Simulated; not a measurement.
Computed results, one entry a study.

### Screened interactions in TiS2 (1T sheet)

The cell holds 3 atoms: 1 Ti and 2 S. Its edges and angles: a = 3.417 Å, b = 3.417 Å, c = 29.382 Å, α = 90.0°, β = 90.0°, γ = 120.0°. Vacuum lies along c.

```
method              : DFT, PBE, plane waves, PAW (and 1 further level or step)
program             : unnamed code
settings of one run : cutoff 420 eV, 12×12×1 k-mesh, smearing width 0.08 eV, default PAW, coordination {"Ti": "octahedral"}, magnetic state non-magnetic by constraint
cost                : 3 runs, 3.8 min in all on 8 threads of Arm Neoverse V2, shared host (the runs of this entry)
notes               : The structure was relaxed with PBE.
Ti t2g + anion p    : U 5.43 eV, U′ 4.49 eV, J 0.46 eV, bare V 16.2 eV
Ti d + anion p      : U 9.87 eV, U′ 8.90 eV, J 0.47 eV, bare V 17.0 eV
method              : constrained RPA on non-magnetic PBE, 6×6×1 mesh, static; search for lower states off
```

For Ti t2g + anion p, screening cuts the on-site interaction from 16.16 eV to 5.43 eV (34 %), while J goes only from 0.58 eV to 0.46 eV: the monopole is screened far more than the multipoles. U − 2J differs from U′ by +0.01 eV, so the Kanamori relation holds well.

[Paths, hosts, dates, memory and timing lines, banners, echoed tables and standing remarks are left out of the program output.]

[Logs are printed without paths, hosts, clocks, repeated set-up lines and the standing remarks that a program may print on its own settings, such as how far it seeks lower states.]

[Runs of the session that timed out or met a known fault of the program may be left out.]

[Hosts, paths, dates, database ids (printed as entryN), source tags and the programs' standing remarks are cut or masked in the printed files.]
